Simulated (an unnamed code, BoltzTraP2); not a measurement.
# HgGeS2 (invented, CuAu-ordered zincblende type): band edges, effective masses and transport, part 2 of 3

Wanted: the gap, valleys, effective masses and constant-relaxation-time transport of HgGeS2 (invented, CuAu-ordered zincblende type).

unnamed code; DFT PBE, scalar-relativistic, plane waves, PAW.

So far, gap on the ground-state mesh (eV): step 3 (rough relaxation) 0.0441; step 4 (k-mesh 10×10×8, other force threshold) 0.0529; step 5 (k-mesh 8×8×6, smearing width 0.01 eV, other force threshold) 0.0513. The relaxed cell has a = 4.303, c = 5.987 Å (conventional setting).

## Step 6: Tighter thresholds

The runs that follow take small differences, which need a base closer to rest than an ordinary relaxation gives.

input.yaml reads:

```yaml
crystal:
  lattice:
    - [4.3030045636, 0.0, 0.0]
    - [0.0, 4.3030045636, 0.0]
    - [0.0, 0.0, 5.9867007593]
  atoms:
    - { symbol: Hg, position: [0.0, 0.0, 0.0] }
    - { symbol: Ge, position: [0.5, 0.5, 0.5] }
    - { symbol: S, position: [0.0, 0.5, 0.2457247746] }
    - { symbol: S, position: [0.5, 0.0, 0.7542752254] }
kpoints:
  mp_grid: { grid: [8, 8, 6] }
hamiltonian:
  xc: pbe
scf:
  occupations: { method: gaussian, width: 0.01 }
output:
  forces: true
  stress: true
  eigenvalues: true
relax:
  adjacent_minimum: "off"
  f_tol: 0.001
  max_steps: 60
  cell: { stress_tol: 0.01 }
```

The run is started by

```bash
$ dft run input.yaml --threads 2 --pin off --max-ram 5120MiB --backend cpu --events-out ev --progress --plain --runs-dir out
```

Numbers of over 12 decimals in the logs are rounded to 6 here.

What it wrote:

```text
[...]
Crystal: 4 atoms, lattice volume = 110.849 Å³
Basis set: ecut = 420 eV, 2149 PW (Γ), exchange–correlation on 60×60×90 points (8 copies of the dense FFT grid, shifted against one another)
Bands: 28, of which v1, the nominal top of the filled ones, is band 23 counted from 1 (22 counted from 0)
Symmetry: 8 space group operations
[...]
k-points: 60 of 384 (time reversal used)
[...]
--- Relaxed structure (4 steps of the walk, 4 accepted, 1 SCFs on fresh bases) ---
[...]
cell:  # Å, volume = 110.8327 Å³
    - [4.298236, 0, 0]
    - [0, 4.298236, 0.0]
    - [0, 0.0, 5.999119]
  atoms:
    - { symbol: Hg, position: [0, 0, 0] }
    - { symbol: Ge, position: [0.5, 0.5, 0.500000] }
    - { symbol: S, position: [0, 0.5, 0.245569] }
    - { symbol: S, position: [0.5, 0, 0.754431] }
[key lines of the parts left out:]
SCF converged after 7 iterations
Free energy (F): -19912.722392 eV
Fermi energy:    6.456211 eV
P = ⅓ Tr σ = 0.0020 GPa (0.020 kbar)
```

It took 38 s on 2 threads of Arm Neoverse V2, shared host; peak memory 0.46 GiB; 75 s of CPU time.

Step by step:

| step | energy less that of the first step (eV) | largest force component (eV/Å) | pressure (GPa) | volume (Å³) |
| --- | --- | --- | --- | --- |
| 1 | 0.0000 | 0.0041 | -0.01 | 110.85 |
| 2 | 0.0000 | 0.0005 | 0.00 | 110.83 |
| 3 | 0.0000 | 0.0018 | 0.01 | 110.82 |
| 4 | 0.0000 | 0.0006 | 0.00 | 110.83 |
| 5* | 0.0000 | 0.0006 | 0.00 | 110.83 |

Relaxation steps marked * repeat the geometry before them on a plane-wave basis chosen anew for their cell, so energy and pressure can jump there.

The run keeps the 8 symmetry operations that it works with, so distortions that break them were not tested.

| conventional cell, symmetrised | before | after | change |
| --- | --- | --- | --- |
| a (Å) | 4.303 | 4.298 | -0.1 % |
| b (Å) | 4.303 | 4.298 | -0.1 % |
| c (Å) | 5.987 | 5.999 | +0.2 % |
| volume (Å³/atom) | 27.71 | 27.71 | -0.0 % |

The relaxed structure:

```xyz
4
Lattice="4.2982 0.0000 0.0000 0.0000 4.2982 0.0000 0.0000 0.0000 5.9991" Properties=species:S:1:pos:R:3 pbc="T T T"
Hg    0.0000    0.0000    0.0000
Ge    2.1491    2.1491    2.9996
S     0.0000    2.1491    1.4732
S     2.1491    0.0000    4.5259
```

This step gave:

```
pressure                            : 0.001990 GPa
gap on the ground-state mesh        : 0.06080 eV
direct gap on the ground-state mesh : 1.055 eV
```

The cell shrank by 0.0 % in volume.

## Step 7: Bands over the whole zone

A mesh of 14×14×10 points at fixed density shows where the extrema lie and feeds the interpolation.

input.yaml reads:

```yaml
crystal:
  lattice:
    - [4.2982356859, 0.0, 0.0]
    - [0.0, 4.2982356859, 0.0]
    - [0.0, 0.0, 5.9991186084]
  atoms:
    - { symbol: Hg, position: [0.0, 0.0, 0.0] }
    - { symbol: Ge, position: [0.5, 0.5, 0.5] }
    - { symbol: S, position: [0.0, 0.5, 0.2455688788] }
    - { symbol: S, position: [0.5, 0.0, 0.7544311212] }
kpoints:
  mp_grid: { grid: [8, 8, 6] }
  band_path:
    path:
      - [[0.0, 0.0, 0.0], [0.0, 0.5, 0.0], [0.5, 0.5, 0.0], [0.0, 0.0, 0.0], [0.0, 0.0, 0.5], [0.0, 0.5, 0.5], [0.5, 0.5, 0.5], [0.0, 0.0, 0.5]]
      - [[0.0, 0.5, 0.0], [0.0, 0.5, 0.5]]
      - [[0.5, 0.5, 0.0], [0.5, 0.5, 0.5]]
    npoints: 8
hamiltonian:
  xc: pbe
scf:
  occupations: { method: gaussian, width: 0.01 }
  n_extra_bands: 10
output:
  eigenvalues: true
  boltztrap: { nscf_kmesh: [14, 14, 10] }
checkpoint:
  read: start.run
  write: ck
  compress: false
  write_wavefunctions: false
  write_every: 100000
```

What it wrote:

```text
Warning: checkpoint.read: basis.xc_grid differs: saved 2, current 1 (points along each axis for each point of the dense box; where the key is left out runs that use forces, runs that use the stress, dielectric runs by a finite field, finite-displacement phonons, runs of phonons.displacement_patterns under a GGA or a meta-GGA, phonons by method: dfpt, dielectric runs by the response, runs on support functions, runs on [...]
[...]
Crystal: 4 atoms, lattice volume = 110.833 Å³
Basis set: ecut = 420 eV, 2165 PW (Γ)
Bands: 33, of which v1, the nominal top of the filled ones, is band 23 counted from 1 (22 counted from 0)
Symmetry: 8 space group operations
[...]
k-points: 60 of 384 (time reversal used)
[...]
SCF iter   3: F=-19912.722519 eV  HF=-19912.722519 eV  |F-HF|=2.55e-10  |Δ(HF+E_count)|=   1.06e-9  Δρ=2.55e-7  dr2=6.65e-11  ethr=1.00e-12  ⟨swp⟩=1.0  Hψ=4922  notcnv=0
SCF 1 converged in 3 iterations: F = -19912.722519 eV  dr2 = 6.65e-11
[...]
NSCF: frozen V_eff on 75 k-points
[...]
SCF converged after 3 iterations
Free energy (F): -19912.722519 eV
[...]
Internal energy: -19912.722519 eV  (E = F + TS)
E sigma→0 (E₀):  -19912.722519 eV
Fermi energy:    6.456221 eV
[...]
--- Band table (eV; the first three rows and the last of 60) ---
  k-point 0: bands = [... 19 lower, 3.2310, 4.7335, 4.8351, 4.8351, 7.0520, 7.1922, 8.9407, 8.9407, ... 6 higher]
  k-point 1: bands = [... 19 lower, 2.8496, 4.6903, 4.6903, 5.0730, 7.0090, 7.3051, 9.0999, 9.0999, ... 6 higher]
  k-point 2: bands = [... 19 lower, 2.9981, 4.3775, 4.3775, 5.5583, 6.8987, 7.6105, 9.4325, 9.4325, ... 6 higher]
  k-point 59: bands = [... 19 lower, 2.5915, 2.5915, 3.0113, 6.4264, 8.8726, 8.8726, 9.1334, 11.0478, ... 6 higher]
```

Elapsed: 37 s, on 2 threads; peak memory 0.61 GiB.

Numbers from this step:

```
free energy : -19912.7225 eV
```

Electronic bands along the path, in eV, zero at the Fermi level of the run; v1 is the highest filled band, c1 the lowest empty one:

| point | v4 | v3 | v2 | v1 | c1 | c2 | c3 | c4 |
| --- | --- | --- | --- | --- | --- | --- | --- | --- |
| Γ | -3.23 | -1.72 | -1.62 | -1.62 | 0.60 | 0.74 | 2.48 | 2.48 |
| halfway | -3.46 | -2.42 | -1.77 | -1.13 | 1.08 | 1.83 | 2.54 | 2.58 |
| X | -3.46 | -3.10 | -2.02 | -0.84 | 1.55 | 2.48 | 2.65 | 3.06 |
| halfway | -3.56 | -3.38 | -2.77 | -0.26 | 1.54 | 1.74 | 2.07 | 3.41 |
| M | -3.51 | -3.51 | -2.90 | -0.39 | 1.02 | 1.02 | 1.67 | 4.74 |
| halfway | -3.70 | -2.72 | -2.55 | -0.41 | 1.32 | 2.02 | 2.52 | 2.77 |
| Γ | -3.23 | -1.72 | -1.62 | -1.62 | 0.60 | 0.74 | 2.48 | 2.48 |
| halfway | -3.56 | -1.92 | -1.92 | -1.12 | 0.50 | 0.98 | 2.81 | 2.81 |
| Z | -3.33 | -2.26 | -2.26 | -0.69 | 0.36 | 1.38 | 2.91 | 3.16 |
| halfway | -3.14 | -2.58 | -2.12 | -0.96 | 0.54 | 1.91 | 2.85 | 3.27 |
| R | -2.80 | -2.16 | -1.99 | -1.95 | 0.03 | 2.53 | 2.80 | 3.61 |
| halfway | -3.29 | -3.15 | -2.65 | -0.63 | 1.33 | 2.30 | 3.31 | 3.67 |
| A | -3.87 | -3.87 | -3.44 | -0.03 | 2.42 | 2.42 | 2.68 | 4.59 |
| halfway | -3.55 | -2.52 | -2.36 | -0.60 | 0.92 | 2.72 | 2.81 | 3.11 |
| Z | -3.33 | -2.26 | -2.26 | -0.69 | 0.36 | 1.38 | 2.91 | 3.16 |
| jump to X | -3.46 | -3.10 | -2.02 | -0.84 | 1.55 | 2.48 | 2.65 | 3.06 |
| halfway | -3.11 | -2.85 | -1.99 | -1.30 | 0.79 | 2.59 | 2.63 | 3.38 |
| R | -2.80 | -2.16 | -1.99 | -1.95 | 0.03 | 2.53 | 2.80 | 3.61 |
| jump to M | -3.51 | -3.51 | -2.90 | -0.39 | 1.02 | 1.02 | 1.67 | 4.74 |
| halfway | -3.69 | -3.69 | -3.18 | -0.22 | 1.60 | 1.60 | 2.15 | 4.68 |
| A | -3.87 | -3.87 | -3.44 | -0.03 | 2.42 | 2.42 | 2.68 | 4.59 |

The path shows an indirect gap of 0.06 eV (valence top at A, conduction bottom at R). The least direct gap is 1.05 eV.

## Step 8: Locating the extrema

An extremum need not lie on a mesh point. Small steps around each candidate give slope and curvature, and a Newton step moves towards the true extremum.

input.yaml, the sections that differ from step 7:

```yaml
kpoints:
  mp_grid: { grid: [8, 8, 6] }
output:
  eigenvalues: true
  eigenstates:
    kpoints:
      - [0.285714286, -0.5, 0.0]
      - [0.321428571, -0.5, 0.0]
      - [0.285714286, -0.464285714, 0.0]
      - [0.285714286, -0.5, 0.049847019]
      - [0.310968099, -0.474746186, 0.0]
      - [0.310968099, -0.525253814, 0.0]
      - [0.310968099, -0.5, 0.035247165]
      - [0.310968099, -0.5, -0.035247165]
      - [0.285714286, -0.474746186, 0.035247165]
      - [0.285714286, -0.474746186, -0.035247165]
      - [0.25, -0.5, 0.0]
      - [0.285714286, -0.535714286, 0.0]
      - [0.285714286, -0.5, -0.049847019]
      - [0.260460472, -0.525253814, 0.0]
      - [0.260460472, -0.474746186, 0.0]
      - [0.260460472, -0.5, -0.035247165]
      - [0.260460472, -0.5, 0.035247165]
      - [0.285714286, -0.525253814, -0.035247165]
      - [0.285714286, -0.525253814, 0.035247165]
# crystal, hamiltonian, scf, checkpoint: as in step 7
```

What it wrote:

```text
[...]
Crystal: 4 atoms, lattice volume = 110.833 Å³
Basis set: ecut = 420 eV, 2165 PW (Γ)
Bands: 33, of which v1, the nominal top of the filled ones, is band 23 counted from 1 (22 counted from 0)
Symmetry: 8 space group operations
[...]
k-points: 60 of 384 (time reversal used)
[...]
SCF iter   3: F=-19912.722519 eV  HF=-19912.722519 eV  |F-HF|=2.55e-10  |Δ(HF+E_count)|=   1.06e-9  Δρ=2.55e-7  dr2=6.65e-11  ethr=1.00e-12  ⟨swp⟩=1.0  Hψ=4922  notcnv=0
SCF 1 converged in 3 iterations: F = -19912.722519 eV  dr2 = 6.65e-11
[...]
SCF converged after 3 iterations
Free energy (F): -19912.722519 eV
[...]
Internal energy: -19912.722519 eV  (E = F + TS)
E sigma→0 (E₀):  -19912.722519 eV
Fermi energy:    6.456221 eV
[...]
--- Band table (eV; the first three rows and the last of 60) ---
  k-point 0: bands = [... 19 lower, 3.2310, 4.7335, 4.8351, 4.8351, 7.0520, 7.1922, 8.9407, 8.9407, ... 6 higher]
  k-point 1: bands = [... 19 lower, 2.8496, 4.6903, 4.6903, 5.0730, 7.0090, 7.3051, 9.0999, 9.0999, ... 6 higher]
  k-point 2: bands = [... 19 lower, 2.9981, 4.3775, 4.3775, 5.5583, 6.8987, 7.6105, 9.4325, 9.4325, ... 6 higher]
  k-point 59: bands = [... 19 lower, 2.5915, 2.5915, 3.0113, 6.4264, 8.8726, 8.8726, 9.1334, 11.0478, ... 6 higher]
```

Elapsed: 9.5 s, on 2 threads; peak memory 0.44 GiB; 19 s of CPU time.

## Step 9: Search between mesh points

input.yaml, the sections that differ from step 8:

```yaml
output:
  eigenvalues: true
  eigenstates:
    kpoints:
      - [0.275734463, -0.5, 0.0]
      - [0.287639225, -0.5, 0.0]
      - [0.275734463, -0.488095238, 0.0]
      - [0.275734463, -0.5, 0.016615673]
      - [0.284152401, -0.491582062, 0.0]
      - [0.284152401, -0.508417938, 0.0]
      - [0.284152401, -0.5, 0.011749055]
      - [0.284152401, -0.5, -0.011749055]
      - [0.275734463, -0.491582062, 0.011749055]
      - [0.275734463, -0.491582062, -0.011749055]
      - [0.263829701, -0.5, 0.0]
      - [0.275734463, -0.511904762, 0.0]
      - [0.275734463, -0.5, -0.016615673]
      - [0.267316525, -0.508417938, 0.0]
      - [0.267316525, -0.491582062, 0.0]
      - [0.267316525, -0.5, -0.011749055]
      - [0.267316525, -0.5, 0.011749055]
      - [0.275734463, -0.508417938, -0.011749055]
      - [0.275734463, -0.508417938, 0.011749055]
# crystal, kpoints, hamiltonian, scf, checkpoint: as in step 8
```

What it wrote:

```text
[...]
Crystal: 4 atoms, lattice volume = 110.833 Å³
Basis set: ecut = 420 eV, 2165 PW (Γ)
Bands: 33, of which v1, the nominal top of the filled ones, is band 23 counted from 1 (22 counted from 0)
Symmetry: 8 space group operations
[...]
k-points: 60 of 384 (time reversal used)
[...]
--- Band table (eV; the first three rows and the last of 60) ---
  k-point 0: bands = [... 19 lower, 3.2310, 4.7335, 4.8351, 4.8351, 7.0520, 7.1922, 8.9407, 8.9407, ... 6 higher]
  k-point 1: bands = [... 19 lower, 2.8496, 4.6903, 4.6903, 5.0730, 7.0090, 7.3051, 9.0999, 9.0999, ... 6 higher]
  k-point 2: bands = [... 19 lower, 2.9981, 4.3775, 4.3775, 5.5583, 6.8987, 7.6105, 9.4325, 9.4325, ... 6 higher]
  k-point 59: bands = [... 19 lower, 2.5915, 2.5915, 3.0113, 6.4264, 8.8726, 8.8726, 9.1334, 11.0478, ... 6 higher]
[key lines of the parts left out:]
SCF converged after 3 iterations
Free energy (F): -19912.722519 eV
Fermi energy:    6.456221 eV
```

The job ended after 9.7 s (2 threads; peak memory 0.44 GiB; 19 s of CPU time).

## Step 10: Curvature at the band edges

The curvature is taken from levels at small steps around each extremum, in 13 directions and at two step lengths.

input.yaml, the sections that differ from step 9:

```yaml
output:
  eigenvalues: true
  eigenstates:
    kpoints:
      - [0.0, -0.5, -0.5]
      - [0.005472684, -0.5, -0.5]
      - [0.0, -0.494527316, -0.5]
      - [0.0, -0.5, -0.492361685]
      - [0.003869772, -0.496130228, -0.5]
      - [0.003869772, -0.503869772, -0.5]
      - [0.003869772, -0.5, -0.494598896]
      - [0.003869772, -0.5, -0.505401104]
      [... 257 more points cut here ...]
# crystal, kpoints, hamiltonian, scf, checkpoint: as in step 9
```

What it wrote:

```text
[...]
Crystal: 4 atoms, lattice volume = 110.833 Å³
Basis set: ecut = 420 eV, 2165 PW (Γ)
Bands: 33, of which v1, the nominal top of the filled ones, is band 23 counted from 1 (22 counted from 0)
Symmetry: 8 space group operations
[...]
k-points: 60 of 384 (time reversal used)
[...]
SCF iter   3: F=-19912.722519 eV  HF=-19912.722519 eV  |F-HF|=2.55e-10  |Δ(HF+E_count)|=   1.06e-9  Δρ=2.55e-7  dr2=6.65e-11  ethr=1.00e-12  ⟨swp⟩=1.0  Hψ=4922  notcnv=0
SCF 1 converged in 3 iterations: F = -19912.722519 eV  dr2 = 6.65e-11
[...]
SCF converged after 3 iterations
Free energy (F): -19912.722519 eV
[...]
Internal energy: -19912.722519 eV  (E = F + TS)
E sigma→0 (E₀):  -19912.722519 eV
Fermi energy:    6.456221 eV
[...]
--- Band table (eV; the first three rows and the last of 60) ---
  k-point 0: bands = [... 19 lower, 3.2310, 4.7335, 4.8351, 4.8351, 7.0520, 7.1922, 8.9407, 8.9407, ... 6 higher]
  k-point 1: bands = [... 19 lower, 2.8496, 4.6903, 4.6903, 5.0730, 7.0090, 7.3051, 9.0999, 9.0999, ... 6 higher]
  k-point 2: bands = [... 19 lower, 2.9981, 4.3775, 4.3775, 5.5583, 6.8987, 7.6105, 9.4325, 9.4325, ... 6 higher]
  k-point 59: bands = [... 19 lower, 2.5915, 2.5915, 3.0113, 6.4264, 8.8726, 8.8726, 9.1334, 11.0478, ... 6 higher]
```

It took 38 s on 2 threads; peak memory 0.68 GiB.

Numbers from this step:

- gap: 0.0608 eV
- least direct gap at the extrema: 1.055 eV

Principal masses from central differences at 0.008 and 0.03 1/Å; none where several bands meet, where no mass tensor could be fitted or where the gap at the point is too small for a parabola. Band extrema:

| band | point | k1 | k2 | k3 | valleys in the zone | degeneracy | E - E_VBM (eV) | direct gap there (eV) | m1 (m_e) | m2 (m_e) | m3 (m_e) | DOS mass of one valley (m_e) | conductivity mass (m_e) | non-parabolicity (1/eV) |
| --- | --- | --- | --- | --- | --- | --- | --- | --- | --- | --- | --- | --- | --- | --- |
| conduction | R | 0 | -0.5 | -0.5 | 2 | 1 | 0.0608 | 1.985 | 0.191 | 0.24 | 0.677 | 0.315 | 0.276 | - |
| conduction | Z | 0 | 0 | -0.5 | 1 | 1 | 0.3932 | 1.055 | 0.671 | 0.671 | 1.17 | 0.807 | 0.782 | - |
| conduction | M | -0.5 | -0.5 | 0 | 1 | 2 | 1.046 | 1.409 | - | - | - | - | - | - |
| valence | A | -0.5 | -0.5 | -0.5 | 1 | 1 | 0 | 2.446 | 0.957 | 0.957 | 1.11 | 1 | 1 | - |
| valence | (0.27,-0.5,0) | 0.2738 | -0.5 | 0 | 4 | 1 | -0.2241 | 1.702 | 0.756 | 0.995 | 16 | 2.29 | 1.26 | - |

Cartesian directions of the cell. Directional masses, by row:

| band | point | branch from the edge | offset from the edge (eV) | m along 100 (m_e) | m along 010 (m_e) | m along 001 (m_e) | m along 110 (m_e) | m along 101 (m_e) | m along 011 (m_e) | m along 111 (m_e) |
| --- | --- | --- | --- | --- | --- | --- | --- | --- | --- | --- |
| conduction | R | 1 | 0 | 0.191 | 0.678 | 0.24 | 0.298 | 0.213 | 0.354 | 0.276 |
| conduction | Z | 1 | 0 | 0.67 | 0.67 | 1.17 | 0.673 | 0.85 | 0.85 | 0.782 |
| conduction | M | 1 | 0 | 0.861 | 0.861 | 0.398 | 2.04 | 0.545 | 0.545 | 0.86 |
| conduction | M | 2 | 0 | 0.498 | 0.498 | 0.398 | 0.373 | 0.443 | 0.443 | 0.382 |
| valence | A | 1 | 0 | 0.956 | 0.956 | 1.1 | 0.958 | 1.03 | 1.03 | 1 |
| valence | (0.27,-0.5,0) | 1 | 0 | 0.757 | 15.6 | 0.993 | 1.44 | 0.859 | 1.88 | 1.26 |

The refined gap is 0.061 eV, within a few meV of the value on the ground-state mesh. Spin–orbit coupling is left out, and with these heavy atoms it can move the edges and change the masses.

(Part 2 of 3 ends here.)

[Launcher and loader lines and one remark on files are left out of these logs.]

[Logs are printed without paths, hosts, clocks, repeated set-up lines and the standing remarks that a program may print on its own settings, such as how far it seeks lower states.]

[Hosts, paths, dates, database ids (printed as entryN), source tags and the programs' standing remarks are cut or masked in the printed files.]
